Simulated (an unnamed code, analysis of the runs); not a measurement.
# linear Tc chain: one bond drawn out, part 3 of 4

How fast does the current decay across a gap in a linear Tc chain?

unnamed code; DFT PBE, plane waves, PAW; relaxation of a chain's period (the session's first sound run).

So far, transmission at the energy nearest the Fermi level, one spin: step 4 (transmission between the leads, stretch of the bond -0.2 Å …) 5.75; step 5 (stretch of the bond 0.3 Å) 5.29.

### Step 6. Conductance and thermopower from T(E)

This step: Landauer integrals over the computed T(E), interpolated linearly between its energies (analysis of the runs above).

Conductance and thermopower are moments of T(E) over the thermal window; sliding the window along E stands for a gate that leaves T(E) rigid.

Numbers from this step:

```
conductance at 300 K, interpolated from T(E) : 5.281 G₀
thermopower at 300 K                         : -0.4726 μV/K
Lorenz number over L0                        : 0.9952
```

T(E) held rigid; rough near sharp steps of T(E). Table of conductance at 300 K by shift of the leads' level:

```csv
shift of the leads' level (eV),conductance at 300 K (G₀)
-1.65,2.30
-1.55,2.38
-1.45,2.63
-1.40,2.82
-1.30,3.29
-1.20,3.65
-1.10,3.85
-1.05,3.92
-0.95,4.00
-0.85,4.04
-0.75,4.10
-0.65,4.21
-0.60,4.28
-0.50,4.46
-0.40,4.67
-0.30,4.89
-0.20,5.08
-0.15,5.16
-0.05,5.26
0.05,5.29
0.15,5.26
0.20,5.23
0.30,5.12
0.40,4.98
0.50,4.83
0.60,4.62
0.65,4.47
0.75,3.94
0.85,3.56
0.95,3.53
1.05,3.52
1.10,3.51
1.20,3.50
1.30,3.49
1.40,3.48
1.45,3.48
1.55,3.47
1.65,3.46
```

T(E) held rigid; rough near sharp steps of T(E). Table of thermopower at 300 K by shift of the leads' level:

```csv
shift of the leads' level (eV),thermopower at 300 K (μV/K)
-1.65,-1.83
-1.55,-4.13
-1.45,-9.81
-1.40,-10.6
-1.30,-10.1
-1.20,-5.37
-1.10,-2.95
-1.05,-2.09
-0.95,-1.02
-0.85,-0.890
-0.75,-1.43
-0.65,-2.24
-0.60,-2.65
-0.50,-3.29
-0.40,-3.49
-0.30,-3.14
-0.20,-2.34
-0.15,-1.87
-0.05,-0.922
0.05,-0.0385
0.15,0.796
0.20,1.18
0.30,1.80
0.40,2.15
0.50,2.58
0.60,4.29
0.65,6.26
0.75,10.7
0.85,2.72
0.95,0.316
1.05,0.221
1.10,0.221
1.20,0.217
1.30,0.204
1.40,0.182
1.45,0.169
1.55,0.141
1.65,0.116
```

The two levels move by half the bias each and T(E) is held rigid. Table of current from the zero-bias T(E) by bias:

```csv
bias (V),current from the zero-bias T(E) (μA)
0.000,0
0.100,40.9
0.200,81.7
0.300,122
0.400,162
0.500,202
0.600,241
0.700,280
0.800,317
0.900,354
1.000,391
1.100,426
1.200,461
1.300,495
1.400,528
1.500,560
1.600,591
1.700,620
1.800,650
1.900,679
2.000,708
```

By hand, Mott's formula: S = −(π²k²T/3e) d ln T/dE, and π²k²T/3e = 7.33 μV/K × eV at 300 K. The computed T is 5.25 at -0.075 eV and 5.30 at +0.065 eV, so d ln T/dE ≈ 0.0702 per eV and S ≈ -0.514 μV/K, against -0.473 from the integrals.

The thermopower is -0.473 μV/K. The Lorenz ratio is 1.00, where the Wiedemann-Franz law gives 1. Moving the level by up to 0.1 eV either way gives -1.4 to 0.39 μV/K.

### Step 7. Transmission between the leads, stretch of the bond 0.7 Å, k-mesh 1×1×5

This step: DFT PBE, plane waves, PAW; transmission of a junction in a chain (unnamed code).

The bond is now opened by 0.7 Å, the other bonds kept.

The cell differs from the one that the last finished run ended in (c 26.323 → 26.723 Å).

input.yaml

```yaml
crystal:
  lattice:
    - [7.5, 0.0, 0.0]
    - [0.0, 7.5, 0.0]
    - [0.0, 0.0, 26.7229557163]
  atoms:
    - { symbol: Tc, position: [0.5, 0.5, 0.0] }
    - { symbol: Tc, position: [0.5, 0.5, 0.081150441] }
    - { symbol: Tc, position: [0.5, 0.5, 0.162300882] }
    - { symbol: Tc, position: [0.5, 0.5, 0.243451323] }
    - { symbol: Tc, position: [0.5, 0.5, 0.324601764] }
    - { symbol: Tc, position: [0.5, 0.5, 0.405752205] }
    - { symbol: Tc, position: [0.5, 0.5, 0.513097354] }
    - { symbol: Tc, position: [0.5, 0.5, 0.594247795] }
    - { symbol: Tc, position: [0.5, 0.5, 0.675398236] }
    - { symbol: Tc, position: [0.5, 0.5, 0.756548677] }
    - { symbol: Tc, position: [0.5, 0.5, 0.837699118] }
    - { symbol: Tc, position: [0.5, 0.5, 0.918849559] }
kpoints:
  mp_grid: { grid: [1, 1, 5] }
scf:
  occupations: { method: fermi_dirac, width: 0.05 }
hamiltonian:
  xc: pbe
output:
  transmission:
    e_range: [-2, 2]
    de: 0.035
    kmesh: [1, 1]
    reduced_basis: true
    leads: [[11, 0]]
  dos: { projected: true, e_range: [-4, 3] }
  write_potential: true
  write_density: true
  volumetric_format: npy
```

On the command line:

```sh
$ dft run input.yaml --threads 4 --pin off --max-ram 8192MiB --backend cpu --events-out ev --progress --plain --runs-dir out
```

Numbers of over 12 decimals in the logs are rounded to 6 here.

Output:

```text
[...]
Crystal: 12 atoms, lattice volume = 1503.166 Å³
Basis set: ecut = 500 eV, 38297 PW (Γ)
Bands: 108, of which v1, the nominal top of the filled ones, is band 90 counted from 1 (89 counted from 0)
Symmetry: 16 space group operations
[...]
k-points: 3 of 5
[...]
basis      : 593 plane waves across, 36 finite elements along
  points     : 1, standing for a mesh of 1 x 1
[...]
filled         : 15.0 meV under the level at which it is neutral
    channels       : 6.000000e0 a spin
[...]
junction   : crystal 0 to crystal 0, -0.54 to 24.01 Å
    transmission   : 3.148561e0 a spin
[...]
conductance    : 4.3167e14 S/m² at 300 K (4.3156e14 on every other energy)
[...]
resistance     : 1.1067e-3 Ω µm² beyond half of each lead's own
[key lines of the parts left out:]
SCF converged after 13 iterations
Free energy (F): -64724.281191 eV
Fermi energy:    -1.637123 eV
```

Run time: 40 s. Hardware: 4 threads of Intel Xeon Platinum 8559C (Emerald Rapids), shared host; peak memory 3.6 GiB.

Table of transmission, one spin by energy, zero at the Fermi level:

```csv
energy (eV),"transmission, one spin"
-2.000,0.839
-1.790,0.926
-1.615,1.04
-1.405,1.49
-1.195,1.78
-0.985,1.92
-0.810,1.99
-0.600,2.12
-0.390,2.36
-0.215,2.74
-0.005,3.15
0.030,3.16
0.205,2.98
0.415,2.68
0.590,2.54
0.800,2.31
1.010,2.30
1.185,2.28
1.395,2.28
1.605,2.30
1.815,2.34
```

The conductance is 3.13 G₀, with 6 channels a spin open in the lead. The conductance is 0.59 times that of the last run that gave one. The lead's Hamiltonian steps by 12.2 meV, which the program lets pass, though it counts in the error estimate.

### Step 8. The open system, stretch of the bond 1.2 Å, k-mesh 1×1×5

The bond is now opened by 1.2 Å, the other bonds kept.

The cell differs from the one that the last finished run ended in (c 26.723 → 27.223 Å).

input.yaml, the sections that differ from step 7:

```yaml
crystal:
  lattice:
    - [7.5, 0.0, 0.0]
    - [0.0, 7.5, 0.0]
    - [0.0, 0.0, 27.2229557163]
  atoms:
    - { symbol: Tc, position: [0.5, 0.5, 0.0] }
    - { symbol: Tc, position: [0.5, 0.5, 0.079659963] }
    - { symbol: Tc, position: [0.5, 0.5, 0.159319926] }
    - { symbol: Tc, position: [0.5, 0.5, 0.238979889] }
    - { symbol: Tc, position: [0.5, 0.5, 0.318639852] }
    - { symbol: Tc, position: [0.5, 0.5, 0.398299815] }
    - { symbol: Tc, position: [0.5, 0.5, 0.522040222] }
    - { symbol: Tc, position: [0.5, 0.5, 0.601700185] }
    - { symbol: Tc, position: [0.5, 0.5, 0.681360148] }
    - { symbol: Tc, position: [0.5, 0.5, 0.761020111] }
    - { symbol: Tc, position: [0.5, 0.5, 0.840680074] }
    - { symbol: Tc, position: [0.5, 0.5, 0.920340037] }
# kpoints, scf, hamiltonian, output: as in step 7
```

Output:

```text
[...]
Crystal: 12 atoms, lattice volume = 1531.291 Å³
Basis set: ecut = 500 eV, 38963 PW (Γ)
Bands: 108, of which v1, the nominal top of the filled ones, is band 90 counted from 1 (89 counted from 0)
Symmetry: 16 space group operations
[...]
k-points: 3 of 5
[...]
basis      : 593 plane waves across, 37 finite elements along
  points     : 1, standing for a mesh of 1 x 1
[...]
filled         : 28.5 meV under the level at which it is neutral
    channels       : 6.000000e0 a spin
[...]
junction   : crystal 0 to crystal 0, -0.54 to 24.51 Å
    transmission   : 1.548871e0 a spin
[...]
conductance    : 2.1256e14 S/m² at 300 K (2.1252e14 on every other energy)
[...]
resistance     : 3.4946e-3 Ω µm² beyond half of each lead's own
[key lines of the parts left out:]
SCF converged after 15 iterations
Free energy (F): -64723.716161 eV
Fermi energy:    -1.683386 eV
```

Elapsed: 43 s, on 4 threads; peak memory 3.6 GiB; 2.6 min of CPU time.

Transmission, one spin against energy, zero at the Fermi level:

```csv
energy (eV),"transmission, one spin"
-2.000,0.229
-1.790,0.259
-1.615,0.300
-1.405,0.707
-1.195,0.969
-0.985,1.08
-0.810,1.15
-0.600,1.22
-0.390,1.29
-0.215,1.40
-0.005,1.55
0.030,1.56
0.205,1.50
0.415,1.45
0.590,1.43
0.800,1.41
1.010,1.41
1.185,1.42
1.395,1.44
1.605,1.47
1.815,1.52
```

The conductance is 1.54 G₀, with 6 channels a spin open in the lead. The conductance is 0.49 times that of the last run that gave one. The lead's Hamiltonian steps by 15.4 meV, which the program lets pass, though it counts in the error estimate.

### Step 9. Transmission, stretch of the bond 1.8 Å, k-mesh 1×1×5

The bond is now opened by 1.8 Å, the other bonds kept.

The cell differs from the one that the last finished run ended in (c 27.223 → 27.823 Å).

input.yaml

```yaml
crystal:
  lattice:
    - [7.5, 0.0, 0.0]
    - [0.0, 7.5, 0.0]
    - [0.0, 0.0, 27.8229557163]
  atoms:
    - { symbol: Tc, position: [0.5, 0.5, 0.0] }
    - { symbol: Tc, position: [0.5, 0.5, 0.077942102] }
    - { symbol: Tc, position: [0.5, 0.5, 0.155884203] }
    - { symbol: Tc, position: [0.5, 0.5, 0.233826305] }
    - { symbol: Tc, position: [0.5, 0.5, 0.311768407] }
    - { symbol: Tc, position: [0.5, 0.5, 0.389710508] }
    - { symbol: Tc, position: [0.5, 0.5, 0.53234739] }
    - { symbol: Tc, position: [0.5, 0.5, 0.610289492] }
    - { symbol: Tc, position: [0.5, 0.5, 0.688231593] }
    - { symbol: Tc, position: [0.5, 0.5, 0.766173695] }
    - { symbol: Tc, position: [0.5, 0.5, 0.844115797] }
    - { symbol: Tc, position: [0.5, 0.5, 0.922057898] }
kpoints:
  mp_grid: { grid: [1, 1, 5] }
scf:
  occupations: { method: fermi_dirac, width: 0.05 }
hamiltonian:
  xc: pbe
output:
  transmission:
    e_range: [-2, 2]
    de: 0.035
    kmesh: [1, 1]
    reduced_basis: true
    leads: [[11, 0]]
  dos: { projected: true, e_range: [-4, 3] }
  write_potential: true
  write_density: true
  volumetric_format: npy
  elf: true
```

Output:

```text
[...]
Crystal: 12 atoms, lattice volume = 1565.041 Å³
Basis set: ecut = 500 eV, 39869 PW (Γ)
Bands: 108, of which v1, the nominal top of the filled ones, is band 90 counted from 1 (89 counted from 0)
Symmetry: 16 space group operations
[...]
k-points: 3 of 5
[...]
points     : 1, standing for a mesh of 1 x 1
[...]
filled         : 38.1 meV under the level at which it is neutral
    channels       : 6.000000e0 a spin
[...]
junction   : crystal 0 to crystal 0, -0.54 to 25.11 Å
    transmission   : 9.374751e-1 a spin
[...]
conductance    : 1.2910e14 S/m² at 300 K (1.2911e14 on every other energy)
[...]
resistance     : 6.5357e-3 Ω µm² beyond half of each lead's own
[key lines of the parts left out:]
SCF converged after 15 iterations
Free energy (F): -64723.294988 eV
Fermi energy:    -1.724135 eV
```

It took 43 s on 4 threads; peak memory 3.7 GiB; 2.6 min of CPU time.

The conductance is 0.937 G₀, with 6 channels a spin open in the lead. The conductance is 0.61 times that of the last run that gave one. The lead's Hamiltonian steps by 16.3 meV, which the program lets pass, though it counts in the error estimate.

### Step 10. Landauer integrals

This step: Landauer integrals over the computed T(E), interpolated linearly between its energies (analysis of the runs above).

This step gave:

```yaml
conductance_at_300_k_interpolated_from_t_e: 0.9371 G₀
thermopower_at_300_k: -1.676 μV/K
lorenz_number_over_l0: 0.9955
```

T(E) held rigid; rough near sharp steps of T(E). Table of conductance at 300 K by shift of the leads' level:

shift of the leads' level (eV), conductance at 300 K (G₀) and a bar:
```
    -1.65       0.06 
    -1.55       0.06 
    -1.45       0.12 ##
    -1.40       0.19 ####
    -1.30       0.30 #######
    -1.20       0.38 #########
    -1.10       0.45 ###########
    -1.05       0.48 ############
    -0.95       0.54 ##############
    -0.85       0.60 ###############
    -0.75       0.66 #################
    -0.65       0.71 ###################
    -0.60       0.73 ###################
    -0.50       0.77 ####################
    -0.40       0.81 ######################
    -0.30       0.85 ######################
    -0.20       0.88 #######################
    -0.15       0.90 ########################
    -0.05       0.93 #########################
     0.05       0.95 #########################
     0.15       0.96 ##########################
     0.20       0.96 ##########################
     0.30       0.97 ##########################
     0.40       0.98 ##########################
     0.50       1.00 ###########################
     0.60       1.01 ###########################
     0.65       1.01 ###########################
     0.75       1.02 ###########################
     0.85       1.03 ############################
     0.95       1.04 ############################
     1.05       1.04 ############################
     1.10       1.05 ############################
     1.20       1.06 #############################
     1.30       1.07 #############################
     1.40       1.08 #############################
     1.45       1.08 #############################
     1.55       1.10 ##############################
     1.65       1.11 ##############################
```

T(E) held rigid; rough near sharp steps of T(E). Thermopower at 300 K against shift of the leads' level:

shift of the leads' level (eV), thermopower at 300 K (μV/K) and a bar from the least value:
```
    -1.65       -7.1 ###########################
    -1.55      -23.1 ####################
    -1.45      -65.0 
    -1.40      -49.0 #######
    -1.30      -23.1 ###################
    -1.20      -14.0 ########################
    -1.10      -10.5 #########################
    -1.05       -9.5 ##########################
    -0.95       -8.1 ##########################
    -0.85       -7.1 ###########################
    -0.75       -6.0 ###########################
    -0.65       -5.0 ############################
    -0.60       -4.6 ############################
    -0.50       -3.8 #############################
    -0.40       -3.2 #############################
    -0.30       -2.9 #############################
    -0.20       -2.7 #############################
    -0.15       -2.6 #############################
    -0.05       -2.1 #############################
     0.05       -1.3 ##############################
     0.15       -0.8 ##############################
     0.20       -0.7 ##############################
     0.30       -0.8 ##############################
     0.40       -0.8 ##############################
     0.50       -0.8 ##############################
     0.60       -0.7 ##############################
     0.65       -0.7 ##############################
     0.75       -0.6 ##############################
     0.85       -0.6 ##############################
     0.95       -0.6 ##############################
     1.05       -0.6 ##############################
     1.10       -0.6 ##############################
     1.20       -0.6 ##############################
     1.30       -0.7 ##############################
     1.40       -0.7 ##############################
     1.45       -0.8 ##############################
     1.55       -0.9 ##############################
     1.65       -1.0 ##############################
```

The two levels move by half the bias each and T(E) is held rigid. Current from the zero-bias T(E) against bias:

```csv
bias (V),current from the zero-bias T(E) (μA)
0.000,0
0.100,7.26
0.200,14.5
0.300,21.7
0.400,28.9
0.500,36.0
0.600,43.0
0.700,50.1
0.800,57.0
0.900,64.0
1.000,70.9
1.100,77.7
1.200,84.4
1.300,91.1
1.400,97.8
1.500,104
1.600,111
1.700,117
1.800,123
1.900,130
2.000,136
```

The thermopower is -1.68 μV/K. The Lorenz ratio is 1.00, where the Wiedemann-Franz law gives 1. Moving the level by up to 0.1 eV either way gives -2.4 to -0.93 μV/K.

### Step 11. The open system, stretch of the bond 2.5 Å, k-mesh 1×1×5

This step: DFT PBE, plane waves, PAW; transmission of a junction in a chain (unnamed code).

The bond is now opened by 2.5 Å, the other bonds kept.

The cell differs from the one that the last finished run ended in (c 27.823 → 28.523 Å).

input.yaml

```yaml
crystal:
  lattice:
    - [7.5, 0.0, 0.0]
    - [0.0, 7.5, 0.0]
    - [0.0, 0.0, 28.5229557163]
  atoms:
    - { symbol: Tc, position: [0.5, 0.5, 0.0] }
    - { symbol: Tc, position: [0.5, 0.5, 0.076029275] }
    - { symbol: Tc, position: [0.5, 0.5, 0.15205855] }
    - { symbol: Tc, position: [0.5, 0.5, 0.228087825] }
    - { symbol: Tc, position: [0.5, 0.5, 0.3041171] }
    - { symbol: Tc, position: [0.5, 0.5, 0.380146375] }
    - { symbol: Tc, position: [0.5, 0.5, 0.54382435] }
    - { symbol: Tc, position: [0.5, 0.5, 0.619853625] }
    - { symbol: Tc, position: [0.5, 0.5, 0.6958829] }
    - { symbol: Tc, position: [0.5, 0.5, 0.771912175] }
    - { symbol: Tc, position: [0.5, 0.5, 0.84794145] }
    - { symbol: Tc, position: [0.5, 0.5, 0.923970725] }
kpoints:
  mp_grid: { grid: [1, 1, 5] }
scf:
  occupations: { method: fermi_dirac, width: 0.05 }
hamiltonian:
  xc: pbe
output:
  transmission:
    e_range: [-2, 2]
    de: 0.035
    kmesh: [1, 1]
    reduced_basis: true
    leads: [[11, 0]]
  dos: { projected: true, e_range: [-4, 3] }
  write_potential: true
  write_density: true
  volumetric_format: npy
```

Output:

```text
[...]
Crystal: 12 atoms, lattice volume = 1604.416 Å³
Basis set: ecut = 500 eV, 40865 PW (Γ)
Bands: 108, of which v1, the nominal top of the filled ones, is band 90 counted from 1 (89 counted from 0)
Symmetry: 16 space group operations
[...]
k-points: 3 of 5
[...]
points     : 1, standing for a mesh of 1 x 1
[...]
filled         : 44.1 meV under the level at which it is neutral
    channels       : 6.000000e0 a spin
[...]
junction   : crystal 0 to crystal 0, -0.54 to 25.81 Å
    transmission   : 4.794637e-1 a spin
[...]
conductance    : 6.6169e13 S/m² at 300 K (6.6187e13 on every other energy)
[...]
resistance     : 1.3903e-2 Ω µm² beyond half of each lead's own
[key lines of the parts left out:]
SCF converged after 14 iterations
Free energy (F): -64723.071838 eV
Fermi energy:    -1.759324 eV
```

Wall time 43 s (4 threads); peak memory 3.8 GiB; 2.7 min of CPU time.

Table of transmission, one spin by energy, zero at the Fermi level:

```csv
energy (eV),"transmission, one spin"
-2.00,0.00681
-1.90,0.00728
-1.79,0.00780
-1.69,0.00838
-1.58,0.00911
-1.48,0.0104
-1.37,0.0497
-1.23,0.0886
-1.12,0.117
-1.02,0.144
-0.92,0.172
-0.81,0.203
-0.70,0.238
-0.60,0.278
-0.49,0.319
-0.39,0.359
-0.28,0.397
-0.18,0.431
-0.07,0.461
-0.01,0.479
0.07,0.496
0.17,0.519
0.28,0.542
0.38,0.565
0.48,0.587
0.59,0.610
0.69,0.631
0.80,0.652
0.91,0.671
1.01,0.691
1.11,0.710
1.22,0.728
1.36,0.753
1.47,0.772
1.57,0.791
1.68,0.810
1.78,0.829
1.89,0.848
1.99,0.868
```

The conductance is 0.480 G₀, with 6 channels a spin open in the lead. The conductance is 0.51 times that of the last run that gave one. The lead's Hamiltonian steps by 16.2 meV, which the program lets pass, though it counts in the error estimate.

(Part 3 of 4 ends here.)

[Logs are printed without paths, hosts, clocks, repeated set-up lines and the standing remarks that a program may print on its own settings, such as how far it seeks lower states.]

[Hosts, paths, dates, database ids (printed as entryN), source tags and the programs' standing remarks are cut or masked in the printed files.]
